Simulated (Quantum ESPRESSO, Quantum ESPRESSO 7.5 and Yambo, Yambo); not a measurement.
# Excitons of SnS2 (1T monolayer) on ever denser meshes

How far does the k mesh set the exciton binding of SnS2 (1T monolayer)?

Method: PBE and many-body steps on it, plane waves, in Quantum ESPRESSO 7.5 and Yambo 5.3.0.

**1. Set-up**

The cell holds 3 atoms: 1 Sn and 2 S. Cell: a = 3.705 Å, b = 3.705 Å, c = 15.000 Å, α = 90.0°, β = 90.0°, γ = 120.0°. Vacuum lies along c.

The structure was relaxed with PBE. The runs that relaxed it are not among those shown.

**2. Empty states on the mesh, 6×6×1 mesh, 96 bands**

This step: Quantum ESPRESSO 7.5; DFT, PBE, plane waves, norm-conserving pseudopotentials.

The sums over transitions need many empty states on a uniform mesh; this step solves for them.

The input, pw.in:

```
&control
  calculation = 'nscf'
  prefix = 'x'
  outdir = 'o'
  pseudo_dir = 'pseudo'
/
&system
  ibrav = 0
  nat = 3
  ntyp = 2
  ecutwfc = 64.0
  nbnd = 96
  force_symmorphic = .true.
/
&electrons
  conv_thr = 1e-9
  electron_maxstep = 80
  diago_full_acc = .true.
  diago_thr_init = 5e-6
/
ATOMIC_SPECIES
  Sn 118.71 Sn.upf
  S 32.06 S.upf
CELL_PARAMETERS angstrom
  3.7050159767 -0.0000000002 0.0000000000
  -1.8525079882 3.2086379573 0.0000000000
  0.0000000000 0.0000000000 15.0000000000
ATOMIC_POSITIONS crystal
  Sn 0.0000000000 0.0000000000 0.5000000000
  S 0.3333333333 0.6666666667 0.5986845022
  S 0.6666666667 0.3333333333 0.4013154978
K_POINTS automatic
  6 6 1 0 0 0
```

On the command line:

```
> OMP_NUM_THREADS=1 mpirun -n 4 pw.x -nk 4 -in pw.in > pw.out
```

What it wrote:

```text
Program PWSCF v.7.5 starts

     This program is part of the open-source Quantum ESPRESSO suite
     for quantum simulation of materials; please cite
         "P. Giannozzi et al., J. Phys.:Condens. Matter 21 395502 (2009);
         "P. Giannozzi et al., J. Phys.:Condens. Matter 29 465901 (2017);
         "P. Giannozzi et al., J. Chem. Phys. 152 154105 (2020);
     in publications or presentations arising from this work. More details at

     Atomic positions and unit cell read from directory:
     o/x.save/

     Message from routine setup:
[...]
k = 0.0000 0.3849 0.0000 ( 10378 PWs)   bands (ev):

[...]
30.0855  30.2515  30.5097  30.5652  30.9944  31.1983  31.6637  31.9605
    32.0134  32.3645  33.0092  33.3320  33.4810  33.5442  33.5729  34.0510

          k =-0.0000-0.5774 0.0000 ( 10420 PWs)   bands (ev):

     [... further k-points ...]

     highest occupied, lowest unoccupied level (ev):    -1.7653   -0.2100

     XML data file, pseudopotentials, collected wavefunctions

=------------------------------------------------------------------------------=
   JOB DONE.
=------------------------------------------------------------------------------=
```

Wall time 17 s (4 MPI ranks of Arm Neoverse V2, shared host); peak memory 0.62 GiB.

Numbers from this step:

```yaml
gap: 1.555 eV
k_of_the_valence_top: 0, 0.1667, 0
k_of_the_conduction_bottom: 0, -0.5, 0
least_direct_gap: 1.792 eV
k_points_computed: 7
lowest_point_of_the_top_converged_band_above_the_valence_top: 34.86 eV
```

On this mesh the gap is 1.555 eV.

The density comes from a self-consistent run that is not shown.

**3. Conversion and set-up**

This step: Yambo 5.3.0; conversion and set-up on PBE, plane waves, norm-conserving pseudopotentials.

The states are converted to the many-body program's format and the q mesh is built.

On the command line:

```
> (cd o/x.save; p2y > p2y.log; mv SAVE ../..); yambo > setup.log
```

What it wrote:

```text
 Yambo, version 5.3.0

 [02] CORE Variables Setup
 =========================

  [02.01] Unit cells
  ==================

  Cell kind             :  HCP
  Atoms in the cell     :  Sn  S
  number of Sn atoms    :  1
  number of S  atoms    :  2

  List of atomic masses
  Mass of Sn    :  118.7100
  Mass of S     :  32.06000

  List of atomic coordinates    : [cc]
  Sn1       :   0.00000   0.00000  14.17295  order 1
  S1       : -0.16110E-09   4.0423       16.970      order 2
  S2       :   3.50073   2.02115  11.37565  order 3

[...]
BZ  Q-points                                      :   36

 K/Q-points units:
 rlu = crystal or reduced units; cc = cartesian coordinates; iku = interal k-units

 Q [1]          [rlu]:  0.000000  0.000000  0.000000
 Q [2]          [rlu]: -0.21031E-16  0.16667       0.0000
 Q [3]          [rlu]: -0.42063E-16  0.33333       0.0000
 Q [4]          [rlu]:  0.63094E-16 -0.50000       0.0000
 Q [5]          [rlu]:  0.166667  0.166667  0.000000
 Q [6]          [rlu]:  0.166667  0.333333  0.000000
 Q [7]          [rlu]:  0.333333  0.333333  0.000000

  [03.01] X indexes
  =================

   [03.01.01] Sigma indexes
   ========================

 [06] Game Over & Game summary
```

**4. Screening and self-energy, 6×6×1 mesh, 96 bands, screening to 129.3 eV**

G0W0 replaces the xc potential by the self-energy, built once from these orbitals. Only a window of levels is corrected, while the sums run over the empty bands that the input names.

This step: G0W0 on PBE, plane waves, norm-conserving pseudopotentials.

The input, gw1.in:

```
HF_and_locXC
gw0
dyson
ppa
em1d
rim_cut
rim_w
RandQpts= 3000000
RandGvec= 100 RL
CUTGeo= "slab z"
RandGvecW= 9 RL
EXXRLvcs= 64 Ry
VXCRLvcs= 256 Ry
Chimod= "HARTREE"
% BndsRnXp
 1 | 96 |
%
NGsBlkXp= 9.5 Ry
% LongDrXp
 1 | 1 | 0 |
%
% GbndRnge
 1 | 96 |
%
DysSolver= "n"
ExtendOut
PPAPntXp= 27.21138 eV
% QPkrange
 1 | 7 | 9 | 17 |
%
```

On the command line:

```
> OMP_NUM_THREADS=1 mpirun -n 4 yambo -F gw1.in -J gw1 -C gw1 > gw1.log
```

What it wrote:

```text
 Yambo, version 5.3.0

 [02] CORE Variables Setup
 =========================

  [... cell, symmetries and grids as in the set-up ...]

  [02.05] Energies & Occupations
  ==============================

  [X] === General ===
  [X] Electronic Temperature                        :  0.000000  0.000000 [eV K]
  [X] Bosonic    Temperature                        :  0.000000  0.000000 [eV K]
  [X] Finite Temperature mode                       : no
  [X] El. density                                   :  0.14580E+24 [cm-3]
[...]
Sc bands terminator                              : no
  Sx RL components                                 :  10399

  QP @ state[ 1 ] K range                          :   1   7
  QP @ state[ 1 ] b range                          :   9  17
  GF energies kind                                 : Perdew, Burke & Ernzerhof(X)+Perdew, Burke & Ernzerhof(C)
  GF WF`s kind                                     : Perdew, Burke & Ernzerhof(X)+Perdew, Burke & Ernzerhof(C)
  Xs energies kind                                 : Perdew, Burke & Ernzerhof(X)+Perdew, Burke & Ernzerhof(C)
  Xs WF`s kind                                     : Perdew, Burke & Ernzerhof(X)+Perdew, Burke & Ernzerhof(C)

 [14] Game Over & Game summary
```

Numbers from this step:

- G0W0 gap on the mesh: 2.873 eV
- starting gap on the mesh: 1.555 eV
- k of the valence top: 0, 0.1667, 0
- k of the conduction bottom: 0, -0.5, 0
- least direct G0W0 gap on the computed points: 3.138 eV

The gap on the mesh goes from 1.56 eV to 2.87 eV, a correction of +1.32 eV.

The gap opens by 1.318 eV; the next steps shift the empty bands rigidly by 1.346 eV, the correction at the start's least direct gap.

**5. Excitons**

Optical absorption needs the electron-hole interaction, solved here in a basis of vertical transitions on the mesh.

This step: Bethe-Salpeter equation on PBE with a scissors shift, plane waves, norm-conserving pseudopotentials.

The input, bse2.in:

```
optics
bss
bse
em1s
dipoles
rim_cut
rim_w
RandQpts= 3000000
RandGvec= 100 RL
CUTGeo= "slab z"
RandGvecW= 9 RL
Chimod= "HARTREE"
BSKmod= "SEX"
BSEmod= "resonant"
BSSmod= "d"
BSENGexx= 30 Ry
BSENGBlk= 6 Ry
% BSEQptR
 1 | 1 |
%
% BSEBands
 9 | 17 |
%
% BEnRange
 0 | 8 | eV
%
% BDmRange
 0.1 | 0.1 | eV
%
BEnSteps= 161
% BLongDir
 1 | 0 | 0 |
%
% BndsRnXs
 1 | 51 |
%
NGsBlkXs= 6 Ry
% LongDrXs
 1 | 1 | 0 |
%
% KfnQP_E
 1.346 | 1.0 | 1.0 |
%
WRbsWF
```

On the command line:

```
> OMP_NUM_THREADS=1 mpirun -n 4 yambo -F bse2.in -J bse2 -C bse2 > bse2.log
```

What it wrote:

```text
 Yambo, version 5.3.0

 [02] CORE Variables Setup
 =========================

  [... cell, symmetries and grids as in the set-up ...]

  [02.05] Energies & Occupations
  ==============================

  [X] === General ===
  [X] Electronic Temperature                        :  0.000000  0.000000 [eV K]
  [X] Bosonic    Temperature                        :  0.000000  0.000000 [eV K]
  [X] Finite Temperature mode                       : no
  [X] El. density                                   :  0.14580E+24 [cm-3]
  [X] Fermi Level                                   : -1.765328 [eV]

  [X] === Gaps and Widths ===
  [X] Conduction Band Min                           :  1.555296 [eV]
  [X] Valence Band Max                              :  0.000000 [eV]
  [X] Filled Bands                                  :  13
  [X] Empty Bands                                   :   14   96
  [X] Direct Gap                                    :  1.791881 [eV]
  [X] Direct Gap localized at k                     :   4
  [X] Indirect Gap                                  :  1.555296 [eV]
  [X] Indirect Gap between kpts                     :   2   4
  [X] Last valence band width                       :  0.561654 [eV]
  [X] 1st conduction band width                     :  1.274580 [eV]

 [03] Transferred momenta grid and indexing
 ==========================================

 [BZ sampling] Q-grid is User defined and/or read from the database

 IBZ Q-points                                      :   7
 BZ  Q-points                                      :   36

 K/Q-points units:
 rlu = crystal or reduced units; cc = cartesian coordinates; iku = interal k-units

 Q [1]          [rlu]:  0.000000  0.000000  0.000000
 Q [2]          [rlu]: -0.21031E-16  0.16667       0.0000
 Q [3]          [rlu]: -0.42063E-16  0.33333       0.0000
 Q [4]          [rlu]:  0.63094E-16 -0.50000       0.0000
 Q [5]          [rlu]:  0.166667  0.166667  0.000000
 Q [6]          [rlu]:  0.166667  0.333333  0.000000
 Q [7]          [rlu]:  0.333333  0.333333  0.000000

  [03.01] X + BSE indexes
  =======================

   [03.01.01] Sigma indexes
   ========================

 [04] Coloumb potential Random Integration (RIM)
 ===============================================

 Performing RIM of v_slab

  [04.01] RIM initialization
  ==========================

  * Diagonal components only detected *

  8 x (sBL volume)        :  0.045807 [a.u.]
  sBZ random points       :  3000000
  Points outside the sBZ  :  24000829
  RL volume               :  0.206130 [a.u.]
  Integrated volume       :  0.206123 [a.u.]

  [04.02] RIM integrals
  =====================

  Gamma point sphere radius             :  0.040552 [a.u.]
  Points outside the sphere             :  2398884
  [Int_sBZ(q=0) 1/q^2]*(Vol_sBZ)^(-1/3) =:  7.515208
                                 should be <:  7.795600

  Summary of Coulomb integrals for non-metallic bands |Q|[au] RIM/Bare

  Q [1] 0.100000E-4 0.964032 * Q [2] 0.172707 1.010411
  Q [5] 0.299137 1.028083 * Q [3] 0.345413 1.025717
  Q [6] 0.456939 1.018228 * Q [4] 0.518120 1.014889
  Q [7] 0.598273 1.011400
  Non-periodic chartesian directions : none
  Optical renormalization            :  28.34589 [au]
  Polarizability dimension           : length

 [05] Coloumb potential CutOffslab
 =================================

 Cut directionsZ
 Slab Cutoff:Z
 Symmetry test passed : yes

 [WARNING] [Xs] User bands 1-51 break level degeneracy

 [06] External/Internal QP corrections
 =====================================

 [QP_apply] Action to be applied: USER defined scissor

  [06.01]  QP corrections report
  ==============================

  [K+QP] === General ===
  [K+QP] Electronic Temperature                     :  0.000000  0.000000 [eV K]
  [K+QP] Bosonic    Temperature                     :  0.000000  0.000000 [eV K]
  [K+QP] Finite Temperature mode                    : no
  [K+QP] El. density                                :  0.14580E+24 [cm-3]
  [K+QP] Fermi Level                                :  0.000000 [eV]

[...]
[WARNING] [r,Vnl^pseudo] included in position and velocity dipoles.

  [WARNING] In case H contains other non local terms, these are neglected

 [08] Static Dielectric Matrix
 =============================

 [WR./bse2//ndb.em1s]------------------------------------------------------------
  Brillouin Zone Q/K grids (IBZ/BZ)                :    7   36    7   36
  RL vectors                                       :  12797 [WF]
  Coulomb cutoff potential                         : slab z
  Electronic Temperature                           :  0.000000 [K]
  Bosonic    Temperature                           :  0.000000 [K]
  Static diel. fun.  energies                      : Perdew, Burke & Ernzerhof(X)+Perdew, Burke & Ernzerhof(C)
  wavefunctions                                    : Perdew, Burke & Ernzerhof(X)+Perdew, Burke & Ernzerhof(C)
  Global Gauge                                     : length
  X matrix size                                    :   317
  X band range                                     :    1   51
  X e/h energy range                               : -1.000000 -1.000000 [eV]
  X Time ordering                                  : T
  X Hxc Kernel                                     : HARTREE
  X Drude frequency                                :  0.000000  0.000000
  X poles                                          :  100.0000 [o/o]
  RL vectors in the sum                            :  12797
  [r,Vnl] included                                 : yes
  Field direction                                  :  0.707107E-5  0.707107E-5   0.00000
  BZ energy Double Grid                            : no
  BZ energy DbGd points                            : 0
  BZ Q point size factor                           : -1.000000
  X Optical Averaged directions                    : none

 [09] Bethe Salpeter Equation driver
 ===================================

 [WARNING] Coulomb cutoff at q=0. Default/Suggested Lkind= bar

  [09.01] Bethe Salpeter Equation @q1
  ===================================

   [09.01.01] Transition pre-analysis @q1
   ======================================

   [09.01.02] Transition Groups build-up @q1
   =========================================

   [BSK] Transition groups (total):  14
   [BSK] Size (resonant):   720
   [BSK]         (total):   720
   [BSK] N. of matrices :  1

   [09.01.03] Loading Dipoles @q1
   ==============================

   [09.01.04] Independent Particles properties @q1
   ===============================================

   Optical renormalization       :  28.34589 [a.u.]
   Polarizability dimension      : length

   ==========================================================

   [BSE] Exchange components :   3325
   [BSE] Correlation components :   317  1527

    [09.01.05.01] RIM-W interpolation
    =================================

    [WARNING] RIM-W works only for 2D semiconductors with slab cutoff
    Found compatible q grid: 2D
    q_min[ 1 ]:  0.16667      0.18708E-11   0.0000     [rlu]
     0.166667  0.083333  0.000000 [iku]
    q_min[ 2 ]:  0.21031E-16  0.16667       0.0000     [rlu]
     0.10389E-10  0.16667       0.0000     [iku]
    G-vectors :   9
    G-vectors loaded:   63
    Number of interpolated frequencies:  1

    Evaluating coefficients q = 0

    [09.01.05.02] RIM-W integrals
    =============================

    8 x (sBL volume)        :  0.045807 [a.u.]
    sBZ random points       :  3000000
    Points outside the sBZ  :  24000829
    RL volume               :  0.206130 [a.u.]
    Integrated volume       :  0.206123 [a.u.]

    [09.01.05.03] RIM integrals
    ===========================

    Comparison between head Wc = W - v averages: < Wc > [au] RIM-W/RIM

     < -Wc [Q = 1] > 0.286910E-1 0.269654E-4 * < -Wc [Q = 2] > 0.005031 0.004853
     < -Wc [Q = 3] > 0.953311E-3 0.935510E-3 * < -Wc [Q = 4] > 0.327616E-3 0.323991E-3
     < -Wc [Q = 5] > 0.001381 0.001352 * < -Wc [Q = 6] > 0.466189E-3 0.461491E-3
     < -Wc [Q = 7] > 0.225822E-3 0.224763E-3

    Comparison between head Wc = W - v averages: < Wc > [au] RIM-W/RIM

     < -Wc [G = 1,G`=0] > 0.286910E-1 0.269654E-4 * < -Wc [G = 2,G`=0] >-0.001883 0.000000
     < -Wc [G = 3,G`=0] >-0.001883 0.000000 * < -Wc [G = 4,G`=0] > 0.868343E-5  0.00000
     < -Wc [G = 5,G`=0] > 0.866543E-5  0.00000 * < -Wc [G = 6,G`=0] > 0.136146E-3  0.00000
     < -Wc [G = 7,G`=0] > 0.136166E-3  0.00000 * < -Wc [G = 8,G`=0] >-0.304863E-4  0.00000
     < -Wc [G = 9,G`=0] >-0.304879E-4  0.00000

    [09.01.05.04] Screened interaction header I/O
    =============================================

    [09.01.05.05] Main kernel loop
    ==============================

    [09.01.05.06] Wave-Function Phases
    ==================================

    [BSE] WF phases found       :  73.80952 [o/o]

   [09.01.06] BSE solver(s) @q1
   ============================

   [09.01.07] Diago Solver @q1
   ===========================

 [12] Game Over & Game summary
```

This step gave:

* transitions in the window: 720
* direct gap of the transition levels: 3.138 eV
* lowest state: 1.988 eV
* first strong exciton (over a fiftieth of the strongest listed): 2.459 eV
* binding of the lowest state below the direct gap: 1.150 eV

The lowest state lies at 1.988 eV, 1.150 eV under the direct gap.

Lines within 3 meV are set at the lowest of them, and the highest group, which the list may cut short, is left out. Lines of the exciton spectrum (strongest = 100):

| position (eV) | lines merged | strength, relative |
| --- | --- | --- |
| 1.988 | 1 | 0.0 |
| 2.019 | 2 | 0.0 |
| 2.182 | 2 | 0.0 |
| 2.248 | 1 | 0.0 |
| 2.434 | 1 | 0.0 |
| 2.449 | 2 | 0.0 |
| 2.459 | 3 | 100 |
| 2.653 | 2 | 0.4 |
| 2.662 | 2 | 0.0 |
| 2.734 | 2 | 22 |
| 2.742 | 1 | 0.0 |
| 2.770 | 1 | 0.1 |
| 2.845 | 2 | 23 |

The Im polarisability of the sheet has structure finer than the step of the table below, so its rows give means over 0.25 eV, whole bins alone (the curve runs from 0 to 8 eV). Peaks (eV: height): BSE 3.000: 15.5, 3.900: 39.3, 4.850: 23.5, 6.650: 9.96; no electron-hole interaction 4.100: 9.45, 5.250: 32.0, 6.000: 16.3, 6.400: 21.4, 7.850: 11.6.

Sheet polarisability (bohr); field along x; broadening 0.1 eV; transition window only. Limits: finite bands, cutoff and mesh; exchange with frozen shells missing; no spin-orbit coupling; exciton not shown settled in the k mesh. The Im polarisability of the sheet by photon energy; means over each step:

| photon energy (eV) | BSE | no electron-hole interaction |
| --- | --- | --- |
| 0.25 | 0.0918 | 0.0471 |
| 0.50 | 0.106 | 0.0520 |
| 0.75 | 0.125 | 0.0578 |
| 1.00 | 0.149 | 0.0646 |
| 1.25 | 0.182 | 0.0730 |
| 1.50 | 0.231 | 0.0832 |
| 1.75 | 0.309 | 0.0961 |
| 2.00 | 0.459 | 0.113 |
| 2.25 | 0.962 | 0.135 |
| 2.50 | 2.18 | 0.167 |
| 2.75 | 4.08 | 0.216 |
| 3.00 | 11.7 | 0.308 |
| 3.25 | 5.46 | 0.583 |
| 3.50 | 5.15 | 1.79 |
| 3.75 | 17.6 | 1.89 |
| 4.00 | 27.3 | 6.13 |
| 4.25 | 10.4 | 4.37 |
| 4.50 | 4.59 | 3.22 |
| 4.75 | 14.1 | 3.93 |
| 5.00 | 13.3 | 11.3 |
| 5.25 | 10.3 | 24.4 |
| 5.50 | 6.11 | 7.85 |
| 5.75 | 4.98 | 6.57 |
| 6.00 | 5.04 | 13.2 |
| 6.25 | 6.19 | 12.0 |
| 6.50 | 8.22 | 15.9 |
| 6.75 | 7.10 | 8.41 |
| 7.00 | 4.03 | 6.43 |
| 7.25 | 3.16 | 5.21 |
| 7.50 | 1.78 | 7.45 |
| 7.75 | 1.55 | 10.1 |

[end of part 1 of 4]

[Paths, hosts, dates, memory and timing lines, banners, echoed tables and standing remarks are left out of the program output.]

[Logs are printed without paths, hosts, clocks, repeated set-up lines and the standing remarks that a program may print on its own settings, such as how far it seeks lower states.]

[Runs of the session that timed out or met a known fault of the program may be left out.]

[Hosts, paths, dates, database ids (printed as entryN), source tags and the programs' standing remarks are cut or masked in the printed files.]
